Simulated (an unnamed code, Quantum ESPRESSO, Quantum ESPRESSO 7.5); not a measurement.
# STM maps of 1T-SnCl2, 1 layer

Wanted: constant-height and constant-current maps of 1T-SnCl2, 1 layer.

Calculated with Quantum ESPRESSO 7.5; plane-wave DFT, PBEsol, GBRV ultrasoft pseudopotentials (geometry and cross-check by the unnamed code with PAW datasets; geometry under PBE).

### 1. The starting structure

The cell holds 3 atoms: 2 Cl and 1 Sn. Cell: a = 3.284 Å, b = 3.284 Å, c = 18.812 Å, α = 90.0°, β = 90.0°, γ = 120.0°. It derives from SnCl2. Vacuum lies along c.

This sheet is a model structure: its symmetry is held, and its stability is not tested here.

### 2. Relaxation with the unnamed code

A relaxation in the unnamed code fixes the structure of this slab for the runs on it.

The input, input.yaml:

```yaml
crystal:
  lattice:
    - [3.284153, 0.0, 0.0]
    - [-1.6420765, 2.8441599279, 0.0]
    - [0.0, 0.0, 18.8119316783]
  atoms:
    - { symbol: Cl, position: [0.6666666667, 0.3333333333, 0.4252620165] }
    - { symbol: Sn, position: [0.0, 0.0, 0.5] }
    - { symbol: Cl, position: [0.3333333333, 0.6666666667, 0.5747379835] }
kpoints:
  mp_grid: { grid: [12, 12, 1] }
hamiltonian:
  xc: pbe
scf:
  occupations: { method: fermi_dirac, width: 0.05 }
  convergence: { dr2_threshold: 1.0e-08 }
relax:
  f_tol: 0.02
output:
  write_potential: true
  write_density: true
  volumetric_format: npy
```

The run is started by

```
$ dft run input.yaml --threads 2 --pin off --max-ram 4096MiB --backend cpu --events-out ev --progress --plain --runs-dir out
```

Numbers of over 12 decimals in the logs are rounded to 6 here.

Output:

```text
Engine: dft, aarch64-unknown-linux-gnu
Pseudopotentials: kind: paw
Pseudopotential: Cl, paw, valence charge 7, recommended cutoff 420 eV (normal), Cl.paw
Pseudopotential: Sn, paw, valence charge 14, recommended cutoff 420 eV (normal), Sn.paw
Functional definition: PBE
  parameter kappa = 0.804
  parameter beta = 0.066725
  exchange = pbe_x(kappa = kappa, mu = beta*pi^2/3)
  correlation = pbe_c(beta = beta)
Crystal: 3 atoms, lattice volume = 175.716 Å³
Basis set: ecut = 420 eV, 3507 PW (Γ), exchange–correlation on 48×48×256 points (8 copies of the dense FFT grid, shifted against one another)
Bands: 18, of which v1, the nominal top of the filled ones, is band 14 counted from 1 (13 counted from 0)
Symmetry: 12 space group operations
Space group: P-3m1 (ITA 164), of the structure as read, at distance tolerance 5.6e-5 Å
k-points: 19 of 144
Non-local potential: Cl, projectors of the file, l = 0: 2, l = 1: 2, l = 2: 2
Non-local potential: Sn, projectors of the file, l = 0: 2, l = 1: 2, l = 2: 2, l = 3: 2
PAW form: soft (Blöchl's): semilocal exchange-correlation on the pseudo side does not see the compensation charge
PAW one-centre angular grid: Cl, 110 points (default); XC on 64 Gauss nodes
PAW one-centre angular grid: Sn, 590 points (default); XC on 64 Gauss nodes
Initial density: superposition of atomic densities (neutral atoms: chi_scale 0, normalization atom), corrected by the library's trained network
Initial wavefunctions: pseudopotential atomic-orbital guess
Functional: x = pbe(κ = 0.804, μ = 0.219515), c = pbe(β = 0.066725)
SCF iter   1: F=—  HF=-8180.005413 eV  |F-HF|=—  |Δ(HF+E_count)|=         —  Δρ=5.27e-3  dr2=8.53e-2  ethr=1.77e-3  ⟨swp⟩=10.2  Hψ=2587  notcnv=0
preconditioner: auto → none  [insulator: Δε(μ)=0.740 eV  Ē_g=17.436 eV  σ=0.050 eV  W_gap=1.00  n_scr=12 (ndim 8)  ℏωp=14.8 eV  f_vac=0.672  D(μ)=0.00/eV (n_scr^D=0)  ε∞_Penn≈1.7]
SCF iter   2: F=—  HF=-8179.992742 eV  |F-HF|=—  |Δ(HF+E_count)|=   1.27e-2  Δρ=3.50e-3  dr2=3.42e-2  ethr=3.05e-4  ⟨swp⟩=4.2  Hψ=1004  notcnv=0
SCF iter   3: F=—  HF=-8179.985741 eV  |F-HF|=—  |Δ(HF+E_count)|=   7.00e-3  Δρ=1.96e-3  dr2=4.37e-3  ethr=1.22e-4  ⟨swp⟩=3.0  Hψ=547  notcnv=0
SCF iter   4: F=—  HF=-8179.985853 eV  |F-HF|=—  |Δ(HF+E_count)|=   1.12e-4  Δρ=5.00e-4  dr2=2.99e-4  ethr=1.56e-5  ⟨swp⟩=2.1  Hψ=486  notcnv=0
SCF iter   5: F=—  HF=-8179.985854 eV  |F-HF|=—  |Δ(HF+E_count)|=   1.29e-6  Δρ=6.83e-5  dr2=8.95e-6  ethr=1.07e-6  ⟨swp⟩=2.8  Hψ=703  notcnv=0
SCF iter   6: F=—  HF=-8179.985851 eV  |F-HF|=—  |Δ(HF+E_count)|=   3.52e-6  Δρ=1.54e-5  dr2=2.06e-7  ethr=3.19e-8  ⟨swp⟩=2.1  Hψ=610  notcnv=0
SCF iter   7: F=-8179.985851 eV  HF=-8179.985851 eV  |F-HF|=1.43e-9  |Δ(HF+E_count)|=   2.13e-7  Δρ=2.22e-6  dr2=8.94e-9  ethr=3.57e-11  ⟨swp⟩=8.6  Hψ=2902  notcnv=0
SCF 1 converged in 7 iterations: F = -8179.985851 eV  dr2 = 8.94e-9
  greatest PAW one-centre occupation: 0.995 electrons in one spin orbital (limit 2), on the Sn atom at site 1 (counted from 0), in its partial waves of l = 2
relax step   1: F+E_penalty+E_count = -8179.98585079 eV  Δ(F+E_penalty+E_count) = +0.000e0 eV  max|allowed force component| = 7.521e0 eV/Å  Δτ_max = 0.0000 Å  (7 SCF iters, accepted)
Initial density: handed on by an earlier stage of this run
Initial wavefunctions: those handed on with the density
iter 1 solved again at ethr=5.92e-4 eV; its pass at ethr=3.10e-3 eV (dr2=1.66e-1 eV) is discarded
SCF iter   1: F=—  HF=-8182.499508 eV  |F-HF|=—  |Δ(HF+E_count)|=         —  Δρ=6.08e-3  dr2=1.66e-1  ethr=5.92e-4  ⟨swp⟩=1.1  Hψ=2218  notcnv=0
preconditioner: auto → none  [insulator: Δε(μ)=1.333 eV  Ē_g=16.888 eV  σ=0.050 eV  W_gap=1.00  n_scr=12 (ndim 8)  ℏωp=14.8 eV  f_vac=0.649  D(μ)=0.00/eV (n_scr^D=0)  ε∞_Penn≈1.8]
SCF iter   2: F=—  HF=-8182.489661 eV  |F-HF|=—  |Δ(HF+E_count)|=   9.85e-3  Δρ=4.05e-3  dr2=1.08e-1  ethr=5.92e-4  ⟨swp⟩=4.2  Hψ=853  notcnv=0
SCF iter   3: F=—  HF=-8182.463135 eV  |F-HF|=—  |Δ(HF+E_count)|=   2.65e-2  Δρ=1.72e-3  dr2=2.49e-3  ethr=3.86e-4  ⟨swp⟩=3.1  Hψ=661  notcnv=0
SCF iter   4: F=—  HF=-8182.464191 eV  |F-HF|=—  |Δ(HF+E_count)|=   1.06e-3  Δρ=2.71e-4  dr2=1.04e-4  ethr=8.89e-6  ⟨swp⟩=2.2  Hψ=561  notcnv=0
SCF iter   5: F=—  HF=-8182.464182 eV  |F-HF|=—  |Δ(HF+E_count)|=   8.83e-6  Δρ=5.70e-5  dr2=4.74e-6  ethr=3.70e-7  ⟨swp⟩=2.0  Hψ=608  notcnv=0
SCF iter   6: F=—  HF=-8182.464199 eV  |F-HF|=—  |Δ(HF+E_count)|=   1.67e-5  Δρ=1.84e-5  dr2=7.47e-7  ethr=1.69e-8  ⟨swp⟩=2.1  Hψ=610  notcnv=0
SCF iter   7: F=—  HF=-8182.464198 eV  |F-HF|=—  |Δ(HF+E_count)|=   3.00e-7  Δρ=3.89e-6  dr2=1.63e-8  ethr=2.67e-9  ⟨swp⟩=2.0  Hψ=608  notcnv=0
SCF iter   8: F=-8182.464198 eV  HF=-8182.464198 eV  |F-HF|=1.73e-10  |Δ(HF+E_count)|=   3.32e-9  Δρ=7.78e-7  dr2=5.16e-10  ethr=3.57e-11  ⟨swp⟩=10.2  Hψ=2506  notcnv=0
SCF 2 converged in 8 iterations: F = -8182.464198 eV  dr2 = 5.16e-10
  greatest PAW one-centre occupation: 0.994 electrons in one spin orbital (limit 2), on the Sn atom at site 1 (counted from 0), in its partial waves of l = 2
relax step   2: F+E_penalty+E_count = -8182.46419831 eV  Δ(F+E_penalty+E_count) = -2.478e0 eV  max|allowed force component| = 5.107e0 eV/Å  Δτ_max = 0.1950 Å  (8 SCF iters, accepted)
iter 1 solved again at ethr=8.12e-4 eV; its pass at ethr=3.10e-3 eV (dr2=2.27e-1 eV) is discarded
SCF iter   1: F=—  HF=-8184.001764 eV  |F-HF|=—  |Δ(HF+E_count)|=         —  Δρ=6.14e-3  dr2=2.27e-1  ethr=8.12e-4  ⟨swp⟩=1.0  Hψ=2222  notcnv=0
preconditioner: auto → none  [insulator: Δε(μ)=1.364 eV  Ē_g=16.494 eV  σ=0.050 eV  W_gap=1.00  n_scr=12 (ndim 8)  ℏωp=14.8 eV  f_vac=0.630  D(μ)=0.00/eV (n_scr^D=0)  ε∞_Penn≈1.8]
SCF iter   2: F=—  HF=-8184.000182 eV  |F-HF|=—  |Δ(HF+E_count)|=   1.58e-3  Δρ=5.34e-3  dr2=2.26e-1  ethr=8.11e-4  ⟨swp⟩=4.4  Hψ=892  notcnv=0  defer=1
SCF iter   3: F=—  HF=-8183.949614 eV  |F-HF|=—  |Δ(HF+E_count)|=   5.06e-2  Δρ=1.68e-3  dr2=3.56e-3  ethr=8.07e-4  ⟨swp⟩=3.0  Hψ=705  notcnv=0
SCF iter   4: F=—  HF=-8183.949712 eV  |F-HF|=—  |Δ(HF+E_count)|=   9.86e-5  Δρ=2.42e-4  dr2=9.17e-5  ethr=1.27e-5  ⟨swp⟩=2.1  Hψ=535  notcnv=0
SCF iter   5: F=—  HF=-8183.949725 eV  |F-HF|=—  |Δ(HF+E_count)|=   1.26e-5  Δρ=6.72e-5  dr2=5.13e-6  ethr=3.28e-7  ⟨swp⟩=2.1  Hψ=617  notcnv=0
SCF iter   6: F=—  HF=-8183.949730 eV  |F-HF|=—  |Δ(HF+E_count)|=   5.25e-6  Δρ=1.03e-5  dr2=1.61e-7  ethr=1.83e-8  ⟨swp⟩=2.1  Hψ=483  notcnv=0
SCF iter   7: F=—  HF=-8183.949730 eV  |F-HF|=—  |Δ(HF+E_count)|=   4.63e-8  Δρ=3.66e-6  dr2=1.98e-8  ethr=3.57e-11  ⟨swp⟩=11.2  Hψ=2721  notcnv=0
SCF iter   8: F=-8183.949730 eV  HF=-8183.949730 eV  |F-HF|=3.75e-10  |Δ(HF+E_count)|=   3.40e-9  Δρ=9.07e-7  dr2=5.22e-10  ethr=3.57e-11  ⟨swp⟩=9.2  Hψ=2245  notcnv=0
SCF 3 converged in 8 iterations: F = -8183.949730 eV  dr2 = 5.22e-10
relax step   3: F+E_penalty+E_count = -8183.94973018 eV  Δ(F+E_penalty+E_count) = -1.486e0 eV  max|allowed force component| = 2.550e0 eV/Å  Δτ_max = 0.1950 Å  (8 SCF iters, accepted)
[...]
relax step   4: F+E_penalty+E_count = -8184.51710242 eV  Δ(F+E_penalty+E_count) = -5.674e-1 eV  max|allowed force component| = 4.681e-1 eV/Å  Δτ_max = 0.1950 Å  (9 SCF iters, accepted)
[...]
relax step   5: F+E_penalty+E_count = -8184.54199498 eV  Δ(F+E_penalty+E_count) = -2.489e-2 eV  max|allowed force component| = 6.536e-2 eV/Å  Δτ_max = 0.0638 Å  (8 SCF iters, accepted)
SCF iter   1: F=—  HF=-8184.542666 eV  |F-HF|=—  |Δ(HF+E_count)|=         —  Δρ=3.14e-4  dr2=6.63e-4  ethr=2.36e-5  ⟨swp⟩=2.2  Hψ=856  notcnv=0
preconditioner: auto → none  [insulator: Δε(μ)=1.039 eV  Ē_g=16.049 eV  σ=0.050 eV  W_gap=1.00  n_scr=12 (ndim 8)  ℏωp=14.8 eV  f_vac=0.608  D(μ)=0.00/eV (n_scr^D=0)  ε∞_Penn≈1.9]
SCF iter   2: F=—  HF=-8184.542779 eV  |F-HF|=—  |Δ(HF+E_count)|=   1.13e-4  Δρ=3.70e-4  dr2=1.31e-3  ethr=2.37e-6  ⟨swp⟩=2.3  Hψ=649  notcnv=0
SCF iter   3: F=—  HF=-8184.542547 eV  |F-HF|=—  |Δ(HF+E_count)|=   2.32e-4  Δρ=1.23e-4  dr2=8.32e-5  ethr=2.37e-6  ⟨swp⟩=2.0  Hψ=432  notcnv=0
SCF iter   4: F=—  HF=-8184.542538 eV  |F-HF|=—  |Δ(HF+E_count)|=   8.71e-6  Δρ=1.71e-5  dr2=3.95e-7  ethr=2.97e-7  ⟨swp⟩=2.0  Hψ=453  notcnv=0
SCF iter   5: F=—  HF=-8184.542541 eV  |F-HF|=—  |Δ(HF+E_count)|=   2.56e-6  Δρ=6.99e-6  dr2=5.68e-8  ethr=1.41e-9  ⟨swp⟩=2.7  Hψ=645  notcnv=0
SCF iter   6: F=-8184.542541 eV  HF=-8184.542541 eV  |F-HF|=2.75e-9  |Δ(HF+E_count)|=  1.64e-10  Δρ=1.31e-6  dr2=2.95e-9  ethr=3.57e-11  ⟨swp⟩=9.9  Hψ=2414  notcnv=0
SCF 6 converged in 6 iterations: F = -8184.542541 eV  dr2 = 2.95e-9
relax step   6: F+E_penalty+E_count = -8184.54254094 eV  Δ(F+E_penalty+E_count) = -5.460e-4 eV  max|allowed force component| = 1.524e-3 eV/Å  Δτ_max = 0.0081 Å  (6 SCF iters, accepted)
NSCF: frozen V_eff on 19 k-points
the band table was solved once a step of the walk had ended and its energy, with any forces and stress, was formed, with the checks that follow a solve (2386 applications of the Hamiltonian). They found nothing against the state; the energy, forces and stress were not computed again (output.eigenvalues in the input reference)
SCF converged after 6 iterations
Free energy (F): -8184.542541 eV
Harris-Foulkes:  -8184.542541 eV  (|F-HF|=2.75e-9)
Internal energy: -8184.542536 eV  (E = F + TS)
E sigma→0 (E₀):  -8184.542538 eV
Entropy (-TS):   -0.000005 eV (-0.002 meV/atom)
Fermi energy:    -1.252466 eV
--- Per-component energies (eV) ---
  E_band       = -357.056685
  E_kinetic    = 511.071066
  E_local      = -13491.156925  (includes V_loc(G=0)·N_el)
  E_nonlocal   = 24.529710
  E_hartree    = 6641.490615
  E_xc         = -599.264716
  E_vxc        = -342.836584  (∫ρ·V_xc dr)
  E_paw        = -5450.393751  (= ΣΔE_a)
  E_vpaw       = -341.644341  (= ΣTr[D̂ρ^β])
  E_aug_tail   = 0.000182  (compensation charges beyond the density's cutoff)
  E_ewald      = 4179.181283
  E_smearing   = -0.000005  (= −TS)
  E_closure    = 0.000000  (closes the sum)
  Σ components = -8184.542541   (vs F -8184.542541, Δ=0.00e0)
--- Forces (eV/Å), atoms counted from 1 ---
  atom   1  Cl     0.00000000     0.00000000     0.00152431
  atom   2  Sn     0.00000000     0.00000000     0.00000000
  atom   3  Cl     0.00000000    -0.00000000    -0.00152431
  max |Σ_I F_I| component: 3.70e-17 eV/Å
--- Band table (eV; the first three rows and the last of 19) ---
  k-point 0: bands = [... 10 lower, -2.3274, -2.2739, -2.2480, -2.2480, 2.6481, 4.6848, 4.8900, 5.8637]
  k-point 1: bands = [... 10 lower, -2.6235, -2.4116, -2.3008, -2.0172, 2.9001, 4.7110, 4.9250, 5.0904]
  k-point 2: bands = [... 10 lower, -3.4440, -2.6262, -2.4453, -1.8856, 3.1290, 3.3634, 5.1375, 5.1845]
  k-point 18: bands = [... 10 lower, -5.4827, -4.3870, -4.3870, -2.3152, -0.0186, -0.0186, 3.6279, 8.3302]
--- Relaxed structure (6 steps of the walk, 6 accepted, 0 SCFs on fresh bases) ---
  F+E_penalty+E_count = -8184.54254094 eV   max|allowed force component| = 1.524e-3 eV/Å
  atoms:
    - { symbol: Cl, position: [0.666667, 0.333333, 0.391206] }
    - { symbol: Sn, position: [0, 0, 0.500000] }
    - { symbol: Cl, position: [0.333333, 0.666667, 0.608794] }
```

Wall time 8.7 s (2 threads of Arm Neoverse V2, shared host); peak memory 0.42 GiB; 17 s of CPU time.

The steps of the relaxation:

```
step  energy less that of the first step (eV)  largest force component (eV/Å)
   1                                   0.0000                          7.5206
   2                                  -2.4783                          5.1075
   3                                  -3.9639                          2.5497
   4                                  -4.5313                          0.4681
   5                                  -4.5561                          0.0654
   6                                  -4.5567                          0.0015
```

Forces are held to the 12 operations that the run works with; a distortion that breaks them can't arise in this run.

The atoms that moved most (Å):

```
atom     dx     dy      dz  length
 Cl1  0.000  0.000  -0.641   0.641
 Cl3  0.000  0.000   0.641   0.641
```

Final coordinates:

```xyz
3
Lattice="3.2842 0.0000 0.0000 -1.6421 2.8442 0.0000 0.0000 0.0000 18.8119" Properties=species:S:1:pos:R:3
Cl    1.6421    0.9481    7.3593
Sn    0.0000    0.0000    9.4060
Cl    0.0000    1.8961   11.4526
```

The relaxation lowers the energy by 1519 meV an atom.

This step gave:

| Property | Result |
| --- | --- |
| free energy | -8184.5425 eV |
| Fermi energy | -1.252 eV |
| gap by band count | 1.044 eV |
| symmetry operations | 12 |

(Part 1 of 5 ends here.)

[Logs are printed without paths, hosts, clocks, repeated set-up lines and the standing remarks that a program may print on its own settings, such as how far it seeks lower states.]

[Hosts, paths, dates, database ids (printed as entryN), source tags and the programs' standing remarks are cut or masked in the printed files.]

[Maps of the electrostatic potential energy from the unnamed code leave out the sawtooth potential of an applied field or a dipole correction, so their vacuum need not be flat; planar profiles and work functions include it.]
